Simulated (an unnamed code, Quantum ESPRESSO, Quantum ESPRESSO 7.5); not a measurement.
## Screening and band shifts of 1T-VO2, 1 layer

Aim: how 1T-VO2, 1 layer screens a field along its normal, and what the field does to its bands.

Main program and level: Quantum ESPRESSO 7.5; plane-wave DFT, LDA, GBRV ultrasoft pseudopotentials (geometry and cross-check by the unnamed code with PAW datasets; geometry under PBE).

### Step 1. Set-up

The cell holds 3 atoms: 2 O and 1 V. Cell: a = 2.965 Å, b = 2.965 Å, c = 19.282 Å, α = 90.0°, β = 90.0°, γ = 120.0°. It derives from VO2. Vacuum lies along c.

This sheet is a model structure: its symmetry is held, and its stability is not tested here.

### Step 2. Geometry from the unnamed code

The geometry comes first, from a plane-wave PAW code, so that the later runs on this slab share one structure.

Input file input.yaml:

```yaml
crystal:
  lattice:
    - [2.964731, 0.0, 0.0]
    - [-1.4823655, 2.5675323614, 0.0]
    - [0.0, 0.0, 19.2815541772]
  atoms:
    - { symbol: O, position: [0.6666666667, 0.3333333333, 0.4408358331] }
    - { symbol: V, position: [0.0, 0.0, 0.5], spin: 1.0 }
    - { symbol: O, position: [0.3333333333, 0.6666666667, 0.5591641669] }
magnetization:
  spin_polarized: true
kpoints:
  mp_grid: { grid: [12, 12, 1] }
hamiltonian:
  xc: pbe
scf:
  occupations: { method: fermi_dirac, width: 0.05 }
  convergence: { dr2_threshold: 1.0e-08 }
efield:
  axis: 3
  dipole_correction: true
  ramp_position: 0.97
  ramp_width: 0.04
relax:
  f_tol: 0.01
  cell: { fix: [c, alpha, beta] }
output:
  write_potential: true
  write_density: true
  volumetric_format: npy
```

The run is started by

```console
$ dft run input.yaml --threads 4 --pin off --max-ram 8192MiB --backend cpu --events-out ev --progress --plain --runs-dir out
```

Numbers of over 12 decimals in the logs are rounded to 6 here.

Output:

```text
Warning: relax.cell: scf.convergence.dr2_threshold = 1e-8 eV is looser than the 3e-10 eV advised for a relaxation that steers and ends on the stress (1e-10 eV for each atom of the cell: 3). What an SCF threshold leaves in a stress goes as its square root, and in the free energy as the threshold itself, and one threshold admits the most on a small cell: [figures from the program's tests cut] Set scf.convergence.dr2_threshold to 3e-10 eV or tighter. The threshold is an SCF's pass mark: one that does not reach it within its budget of iterations ends unconverged, or closes short of it on a stop that the run arms, and scf.convergence.dr2_threshold's page says what that costs each kind of run
Engine: dft, aarch64-unknown-linux-gnu
Pseudopotentials: kind: paw
Pseudopotential: O, paw, valence charge 6, recommended cutoff 420 eV (normal), O.paw
Pseudopotential: V, paw, valence charge 13, recommended cutoff 420 eV (normal), V.paw
Functional definition: PBE
  parameter kappa = 0.804
  parameter beta = 0.066725
  exchange = pbe_x(kappa = kappa, mu = beta*pi^2/3)
  correlation = pbe_c(beta = beta)
Crystal: 3 atoms, lattice volume = 146.772 Å³
Basis set: ecut = 420 eV, 2825 PW (Γ), exchange–correlation on 40×40×270 points (8 copies of the dense FFT grid, shifted against one another)
Bands: 17, of which v1, the nominal top of the filled ones, is band 13 counted from 1 (12 counted from 0)
Symmetry: 6 space group operations
k-points: 19 of 144 (time reversal used)
Non-local potential: O, projectors of the file, l = 0: 2, l = 1: 2, l = 2: 1
Non-local potential: V, projectors of the file, l = 0: 3, l = 1: 2, l = 2: 3, l = 3: 1
PAW form: soft (Blöchl's): semilocal exchange-correlation on the pseudo side does not see the compensation charge
PAW one-centre angular grid: O, 110 points (default); XC on 64 Gauss nodes
PAW one-centre angular grid: V, 590 points (default); XC on 64 Gauss nodes
Initial density: superposition of atomic densities (neutral atoms: chi_scale 0, normalization atom)
Starting moments: Σ|m| = 1 μB on 1 of 3 sites
Initial wavefunctions: pseudopotential atomic-orbital guess
Functional: x = pbe(κ = 0.804, μ = 0.219515), c = pbe(β = 0.066725)
SCF iter   1: F=—  HF=-4051.847317 eV  |F-HF|=—  |Δ(HF+E_count)|=         —  Δρ=4.91e-2 (↑4.91e-2 ↓4.62e-2)  dr2=1.53e1  dr2_m=3.02e-2  M=0.958 μB ∫|m|=0.970 μB  β_m=1.00  ethr=3.10e-3  p=-0.000 e·Å  D=-5.37e-7 V/Å  ΔV_dip=0.00 eV  dr2_dipole=2.31e-10  V_vac-E_F(+/−)=7.77/7.77 eV  ⟨swp⟩=7.1  Hψ=3734  notcnv=0
Mixer restart at iter 1: flushing history
efield: sawtooth ramp at fractional position 0.9700 (set: `efield.ramp_position`, or a place that a band, a saddle search or an elastic batch's reference lends), width 0.0400; the density the first Hamiltonian is built on has a dipole p = -0.000 e·Å; the dipole correction subtracts the counter field D = -5.37e-7 V/Å, which shifts the + side's vacuum level by +0.00 eV against the − side's; the planar-averaged density in the ramp window peaks in size at 3.8e-7 e/Å³
preconditioner: auto → LDOS  [metal: Δε(μ)=0.073 eV  Ē_g=10.523 eV  σ=0.050 eV  W_gap=0.34  n_scr=12 (ndim 8)  ℏωp=12.6 eV  f_vac=0.720  D(μ)=1.51/eV (n_scr^D=8)]
spin=Collinear: LDOS preconditioning applied to the charge; magnetization (m = ρ↑ − ρ↓) channel mixes plain (no charge-response kernel on spin).
SCF iter   2: F=—  HF=-4049.365563 eV  |F-HF|=—  |Δ(HF+E_count)|=    2.48e0  Δρ=2.67e-2 (↑2.40e-2 ↓2.67e-2)  dr2=4.70e0  dr2_m=6.18e-3  M=0.996 μB ∫|m|=1.020 μB  β_m=1.00  ethr=3.10e-3  p=-0.000 e·Å  D=-3.43e-4 V/Å  ΔV_dip=0.01 eV  dr2_dipole=1.11e-7  V_vac-E_F(+/−)=7.46/7.45 eV  ⟨swp⟩=3.4  Hψ=1828  notcnv=0  κ⁻¹=1.0e0(r=1)
SCF iter   3: F=—  HF=-4048.321869 eV  |F-HF|=—  |Δ(HF+E_count)|=    1.04e0  Δρ=8.46e-3 (↑8.46e-3 ↓7.17e-3)  dr2=1.11e-1  dr2_m=1.85e-3  M=1.000 μB ∫|m|=1.079 μB  β_m=1.00  ethr=3.10e-3  p=-0.000 e·Å  D=-5.28e-4 V/Å  ΔV_dip=0.01 eV  dr2_dipole=2.72e-7  V_vac-E_F(+/−)=7.22/7.21 eV  ⟨swp⟩=3.5  Hψ=1598  notcnv=0  κ⁻¹=1.0e-2(r=2)
SCF iter   4: F=—  HF=-4048.334946 eV  |F-HF|=—  |Δ(HF+E_count)|=         —  Δρ=4.11e-3 (↑3.37e-3 ↓4.11e-3)  dr2=5.29e-2  dr2_m=9.96e-4  M=1.000 μB ∫|m|=1.120 μB  β_m=1.00  ethr=4.45e-4  p=-0.000 e·Å  D=-2.68e-4 V/Å  ΔV_dip=0.01 eV  dr2_dipole=3.86e-8  V_vac-E_F(+/−)=7.37/7.37 eV  ⟨swp⟩=2.9  Hψ=1426  notcnv=0  κ⁻¹=1.0e-2(r=2)
SCF iter   5: F=—  HF=-4048.329949 eV  |F-HF|=—  |Δ(HF+E_count)|=   5.00e-3  Δρ=2.00e-3 (↑1.77e-3 ↓2.00e-3)  dr2=9.45e-3  dr2_m=1.09e-4  M=1.000 μB ∫|m|=1.143 μB  β_m=1.00  ethr=2.11e-4  p=-0.000 e·Å  D=-1.59e-4 V/Å  ΔV_dip=0.00 eV  dr2_dipole=7.04e-9  V_vac-E_F(+/−)=7.36/7.36 eV  ⟨swp⟩=2.0  Hψ=763  notcnv=0  κ⁻¹=3.1e-4(r=3)
SCF iter   6: F=—  HF=-4048.333860 eV  |F-HF|=—  |Δ(HF+E_count)|=   3.91e-3  Δρ=5.63e-4 (↑4.33e-4 ↓5.63e-4)  dr2=1.04e-3  dr2_m=1.81e-5  M=1.000 μB ∫|m|=1.164 μB  β_m=1.00  ethr=3.78e-5  p=-0.000 e·Å  D=-2.64e-5 V/Å  ΔV_dip=0.00 eV  dr2_dipole=2.41e-10  V_vac-E_F(+/−)=7.33/7.33 eV  ⟨swp⟩=2.7  Hψ=1098  notcnv=0  κ⁻¹=6.2e-6(r=4)
SCF iter   7: F=—  HF=-4048.334426 eV  |F-HF|=—  |Δ(HF+E_count)|=   5.65e-4  Δρ=1.35e-4 (↑1.35e-4 ↓1.26e-4)  dr2=2.60e-5  dr2_m=4.82e-6  M=1.000 μB ∫|m|=1.161 μB  β_m=1.00  ethr=4.15e-6  p=-0.000 e·Å  D=-4.49e-6 V/Å  ΔV_dip=0.00 eV  dr2_dipole=5.89e-13  V_vac-E_F(+/−)=7.30/7.30 eV  ⟨swp⟩=2.5  Hψ=1064  notcnv=0  κ⁻¹=3.2e-6(r=5)
SCF iter   8: F=—  HF=-4048.334478 eV  |F-HF|=—  |Δ(HF+E_count)|=   5.27e-5  Δρ=8.45e-5 (↑7.10e-5 ↓8.45e-5)  dr2=1.68e-5  dr2_m=1.10e-6  M=1.000 μB ∫|m|=1.161 μB  β_m=1.00  ethr=1.04e-7  p=-0.000 e·Å  D=-5.45e-7 V/Å  ΔV_dip=0.00 eV  dr2_dipole=4.56e-13  V_vac-E_F(+/−)=7.30/7.30 eV  ⟨swp⟩=2.3  Hψ=1090  notcnv=0  κ⁻¹=4.0e-7(r=6)
SCF iter   9: F=—  HF=-4048.334490 eV  |F-HF|=—  |Δ(HF+E_count)|=   1.16e-5  Δρ=2.59e-5 (↑2.52e-5 ↓2.59e-5)  dr2=1.03e-6  dr2_m=2.14e-7  M=1.000 μB ∫|m|=1.162 μB  β_m=1.00  ethr=6.71e-8  p=0.000 e·Å  D=1.22e-6 V/Å  ΔV_dip=-0.00 eV  dr2_dipole=2.09e-13  V_vac-E_F(+/−)=7.30/7.30 eV  ⟨swp⟩=2.7  Hψ=1113  notcnv=0  κ⁻¹=5.2e-8(r=7)
SCF iter  10: F=—  HF=-4048.334491 eV  |F-HF|=—  |Δ(HF+E_count)|=   1.13e-6  Δρ=1.27e-5 (↑1.27e-5 ↓1.01e-5)  dr2=2.91e-7  dr2_m=5.46e-9  M=1.000 μB ∫|m|=1.162 μB  β_m=1.00  ethr=4.13e-9  p=0.000 e·Å  D=1.37e-6 V/Å  ΔV_dip=-0.00 eV  dr2_dipole=7.64e-13  V_vac-E_F(+/−)=7.30/7.30 eV  ⟨swp⟩=2.9  Hψ=1313  notcnv=0  κ⁻¹=1.7e-8(r=8)
[...]
relax step   7: F+E_penalty+E_count = -4048.93605165 eV  Δ(F+E_penalty+E_count) = +5.916e-3 eV  max|allowed force component| = 2.454e-4 eV/Å  Δτ_max = 0.0000 Å  P = -0.062 GPa  Ω = 139.231 Å³  fix = [c, alpha, beta]  reactions: c -0.000 GPa  stress off target by 9.26e-2 GPa on what of the cell is left free  SCF on the basis re-selected at this cell (its energy is not comparable with the rows above)  (6 SCF iters)
[...]
relax step   8: F+E_penalty+E_count = -4048.93647294 eV  Δ(F+E_penalty+E_count) = -4.213e-4 eV  max|allowed force component| = 7.641e-4 eV/Å  Δτ_max = 0.0017 Å  P = -0.002 GPa  Ω = 138.936 Å³  energy of the carried Pulay correction = +3.352e-4 eV  fix = [c, alpha, beta]  reactions: c -0.001 GPa  (7 SCF iters, accepted)
iter 1 solved again at ethr=3.23e-7 eV; its pass at ethr=3.10e-3 eV (dr2=8.09e-5 eV) is discarded
SCF iter   1: F=—  HF=-4048.935967 eV  |F-HF|=—  |Δ(HF+E_count)|=         —  Δρ=7.24e-6 (↑7.24e-6 ↓7.15e-6)  dr2=4.35e-8  dr2_m=1.66e-10  M=1.000 μB ∫|m|=1.096 μB  β_m=1.00  ethr=3.23e-7  p=-0.000 e·Å  D=-3.57e-6 V/Å  ΔV_dip=0.00 eV  dr2_dipole=2.53e-13  V_vac-E_F(+/−)=6.52/6.52 eV  ⟨swp⟩=4.1  Hψ=6002  notcnv=0
efield: sawtooth ramp at fractional position 0.9700 (set: `efield.ramp_position`, or a place that a band, a saddle search or an elastic batch's reference lends), width 0.0400; the density the first Hamiltonian is built on has a dipole p = -0.000 e·Å; the dipole correction subtracts the counter field D = -3.57e-6 V/Å, which shifts the + side's vacuum level by +0.00 eV against the − side's; the planar-averaged density in the ramp window peaks in size at 4.2e-6 e/Å³
eigensolver tolerance schedule: the retry pair's looser diagonalisation over-reported the residual by 1859.78 of it (diagonalisation noise at 0.24 of the residual, at the tolerance the schedule requests for it); recorded, not acted on — ethr = c·dr2/N_el stays at c = 1.0e-1
preconditioner: auto → LDOS  [metal: Δε(μ)=0.033 eV  Ē_g=9.769 eV  σ=0.050 eV  W_gap=0.16  n_scr=10 (ndim 8)  ℏωp=13.0 eV  f_vac=0.751  D(μ)=1.70/eV (n_scr^D=8)]
spin=Collinear: LDOS preconditioning applied to the charge; magnetization (m = ρ↑ − ρ↓) channel mixes plain (no charge-response kernel on spin).
SCF iter   2: F=—  HF=-4048.935974 eV  |F-HF|=—  |Δ(HF+E_count)|=   6.88e-6  Δρ=4.88e-6 (↑4.86e-6 ↓4.88e-6)  dr2=2.05e-8  dr2_m=2.18e-11  M=1.000 μB ∫|m|=1.096 μB  β_m=1.00  ethr=1.74e-10  p=-0.000 e·Å  D=-3.62e-6 V/Å  ΔV_dip=0.00 eV  dr2_dipole=7.43e-14  V_vac-E_F(+/−)=6.52/6.52 eV  ⟨swp⟩=3.3  Hψ=1532  notcnv=0  κ⁻¹=1.0e0(r=1)
SCF iter   3: F=—  HF=-4048.935974 eV  |F-HF|=—  |Δ(HF+E_count)|=   6.22e-8  Δρ=2.21e-6 (↑2.21e-6 ↓2.20e-6)  dr2=5.89e-9  dr2_m=2.43e-12  M=1.000 μB ∫|m|=1.096 μB  β_m=1.00  ethr=8.22e-11  p=-0.000 e·Å  D=-3.56e-6 V/Å  ΔV_dip=0.00 eV  dr2_dipole=1.44e-15  V_vac-E_F(+/−)=6.52/6.52 eV  ⟨swp⟩=2.7  Hψ=973  notcnv=0  κ⁻¹=1.1e-1(r=2)
SCF iter   4: F=-4048.935974 eV  HF=-4048.935974 eV  |F-HF|=1.23e-8  |Δ(HF+E_count)|=   4.31e-8  Δρ=5.50e-7 (↑5.50e-7 ↓5.36e-7)  dr2=9.99e-10  dr2_m=1.89e-12  M=1.000 μB ∫|m|=1.096 μB  ethr=2.36e-11  p=-0.000 e·Å  D=-3.52e-6 V/Å  ΔV_dip=0.00 eV  dr2_dipole=2.97e-15  V_vac-E_F(+/−)=6.52/6.52 eV  ⟨swp⟩=8.2  Hψ=4375  notcnv=0
SCF 9 converged in 4 iterations: F = -4048.935974 eV  dr2 = 9.99e-10
relax step   9: F+E_penalty+E_count = -4048.93597364 eV  Δ(F+E_penalty+E_count) = +4.993e-4 eV  max|allowed force component| = 7.346e-4 eV/Å  Δτ_max = 0.0000 Å  P = -0.004 GPa  Ω = 138.936 Å³  fix = [c, alpha, beta]  reactions: c -0.003 GPa  stress off target by 5.38e-3 GPa on what of the cell is left free  SCF on the basis re-selected at this cell (its energy is not comparable with the rows above)  (4 SCF iters)
basis re-selected at this cell: Δ(F+E_penalty+E_count) = +4.993e-4 eV, ΔP = -0.003 GPa vs the last step (what re-selecting the basis moved, of the pressure what is left beyond the Pulay correction that the steps carried, after the strain that the cell walked since its last selection, with what the two solves' SCF thresholds leave and, on support functions, any second-order correction that the steps lacked; it is no m [...]
WARN: The output density's exchange-correlation potential varies sharply where the density is thin. Do not read a vacuum level from v_tot or v_xc, or from such a field of the output density. On a cell that repeats whose density bears no net charge and no dipole along the vacuum's axis use v_es (v_loc + v_h of the components); under efield.dipole_correction with no amplitude use v_es + v_field, which holds any externa [...]
SCF converged after 4 iterations
Stability not checked: this state was not tested for a lower state beside it, because the mixer in use, unlike msr1, does not test its closes by its own steps (another_mixer; see scf.mixing.algorithm and scf.lower_state_search)
Magnetization: 1.0000 μB (13.0000 up, 12.0000 down)
Absolute magnetization: 1.0971 μB (∫|ρ↑−ρ↓|, with the PAW one-centre terms)
Spin contamination: 0.0121 ħ² per cell (⟨S²⟩ above its minimum at these occupations)
Per-site moments (μB) at R_I (Å): [(-0.013928, 0.800402), (0.788263, 0.800402), (-0.013928, 0.800402)]
Free energy (F): -4048.935974 eV
Harris-Foulkes:  -4048.935974 eV  (|F-HF|=1.23e-8)
Internal energy: -4048.921742 eV  (E = F + TS)
E sigma→0 (E₀):  -4048.928858 eV
Entropy (-TS):   -0.014232 eV (-4.744 meV/atom)
Fermi energy:    -2.813578 eV
Dipole field:    D = -0.000004 V/Å  (p = -0.000003 e·Å, saw-weighted, corrected)
Work function:   Φ+ = 6.5163 eV   Φ− = 6.5163 eV
Levels:          The Fermi level and band energies are counted from a zero that moves with the ramp; work functions are not
--- Per-component energies (eV) ---
  E_band       = -567.293216
  E_kinetic    = 684.253887
  E_local      = -19970.613250  (includes V_loc(G=0)·N_el)
  E_nonlocal   = 46.129585
  E_hartree    = 9644.909996
  E_xc         = -277.625040
  E_vxc        = -353.117165  (∫ρ·V_xc dr)
  E_paw        = -1425.564217  (= ΣΔE_a)
  E_vpaw       = -263.772196  (= ΣTr[D̂ρ^β])
  E_aug_tail   = 0.005195  (compensation charges beyond the density's cutoff)
  E_efield     = 0.000000  (sawtooth field / dipole correction)
  E_vefield    = 0.000017  (∫n·V_field dr)
  E_ewald      = 7249.582101
  E_smearing   = -0.014232  (= −TS)
  E_closure    = -0.000000  (closes the sum)
  Σ components = -4048.935974   (vs F -4048.935974, Δ=0.00e0)
--- Forces (eV/Å), atoms counted from 1 ---
  atom   1  O     -0.00000000     0.00000000     0.00073434
  atom   2  V      0.00000000    -0.00000000     0.00000029
  atom   3  O      0.00000000    -0.00000000    -0.00073452
  max |Σ_I F_I| component: 1.06e-7 eV/Å
--- Stress (GPa, compression-positive) ---
       -0.005375       0.000000      -0.000000
        0.000000      -0.005375      -0.000000
       -0.000000      -0.000000      -0.002621
  P = ⅓ Tr σ = -0.0045 GPa (-0.045 kbar)
--- Band table (eV; the first three rows and the last of 38) ---
  k-point 0 ↑: bands = [... 9 lower, -5.6284, -5.0568, -5.0568, -3.5045, -3.5045, -1.7218, 0.9862, 0.9862]
  k-point 1 ↑: bands = [... 9 lower, -5.5788, -5.4167, -5.3034, -3.3337, -3.2658, -1.7307, 0.7710, 0.9469]
  k-point 2 ↑: bands = [... 9 lower, -6.4957, -5.7502, -5.1450, -3.1227, -2.8537, -1.7759, 0.3487, 0.8643]
  k-point 18 ↓: bands = [... 9 lower, -6.5851, -6.5851, -6.2593, -1.8342, -1.2379, -1.2379, 1.0268, 1.0268]
--- Relaxed structure (7 steps of the walk, 7 accepted, 2 SCFs on fresh bases) ---
  F+E_penalty+E_count = -4048.93597364 eV   max|allowed force component| = 7.346e-4 eV/Å   (the final SCF, on the basis selected at the relaxed cell)
  cell:  # Å, volume = 138.9357 Å³
    - [2.884500, 0, 0]
    - [-1.442250, 2.498050, 0]
    - [0, 0, 19.2815541772]
  atoms:
    - { symbol: O, position: [0.666667, 0.333333, 0.448356] }
    - { symbol: V, position: [0, 0, 0.500000] }
    - { symbol: O, position: [0.333333, 0.666667, 0.551644] }
```

It took 30 s on 4 threads of Arm Neoverse V1, shared host; peak memory 0.46 GiB; 1.9 min of CPU time.

Step by step:

```
step  energy less that of the first step (eV)  largest force component (eV/Å)  pressure (GPa)  volume (Å³)
   1                                   0.0000                          2.7887           -6.26       146.77
   2                                  -0.5368                          0.7365           -2.47       145.10
   3                                  -0.5857                          0.2174           -1.17       143.22
   4                                  -0.6062                          0.0749            0.05       139.79
   5                                  -0.6074                          0.0110            0.03       139.27
   6                                  -0.6075                          0.0003            0.01       139.23
  7*                                  -0.6016                          0.0002           -0.06       139.23
   8                                  -0.6020                          0.0008            0.00       138.94
  9*                                  -0.6015                          0.0007            0.00       138.94
```

Relaxation steps marked * repeat the geometry before them on a plane-wave basis chosen anew for their cell, so energy and pressure can jump there.

Forces are held to the 6 operations that the run works with; a distortion that breaks them can't arise in this run.

```
cell as run  before  after  change
      a (Å)   2.965  2.884  -2.7 %
      b (Å)   2.965  2.884  -2.7 %
```

The atoms that moved most (Å, along periodic axes as changes of fractional coordinates times the final cell, across vacuum about the mean position):

```
atom     dx     dy      dz  length
  O3  0.000  0.000  -0.145   0.145
  O1  0.000  0.000   0.145   0.145
```

The relaxed structure:

```xyz
3
Lattice="2.8845 0.0000 0.0000 -1.4422 2.4981 0.0000 0.0000 0.0000 19.2816" Properties=species:S:1:pos:R:3
O     1.4422    0.8327    8.6450
V     0.0000    0.0000    9.6408
O     0.0000    1.6654   10.6366
```

Numbers from this step:

* free energy: -4048.9360 eV
* energy at zero smearing: -4048.9289 eV
* smearing term TS: 0.01423 eV
* Fermi energy: -2.814 eV
* magnetization: 1.0000 μB
* absolute magnetization: 1.097 μB
* site moments: -0.01393, 0.7883, -0.01393 μB
* symmetry operations: 6
* work function of the upper face: 6.516 eV
* work function of the lower face: 6.516 eV
* dipole along the normal: -2.77e-6 e·Å

(Part 1 of 6 ends here.)

[Logs are printed without paths, hosts, clocks, repeated set-up lines and the standing remarks that a program may print on its own settings, such as how far it seeks lower states.]

[Hosts, paths, dates, database ids (printed as entryN), source tags and the programs' standing remarks are cut or masked in the printed files.]

[Maps of the electrostatic potential energy from the unnamed code leave out the sawtooth potential of an applied field or a dipole correction, so their vacuum need not be flat; planar profiles and work functions include it.]
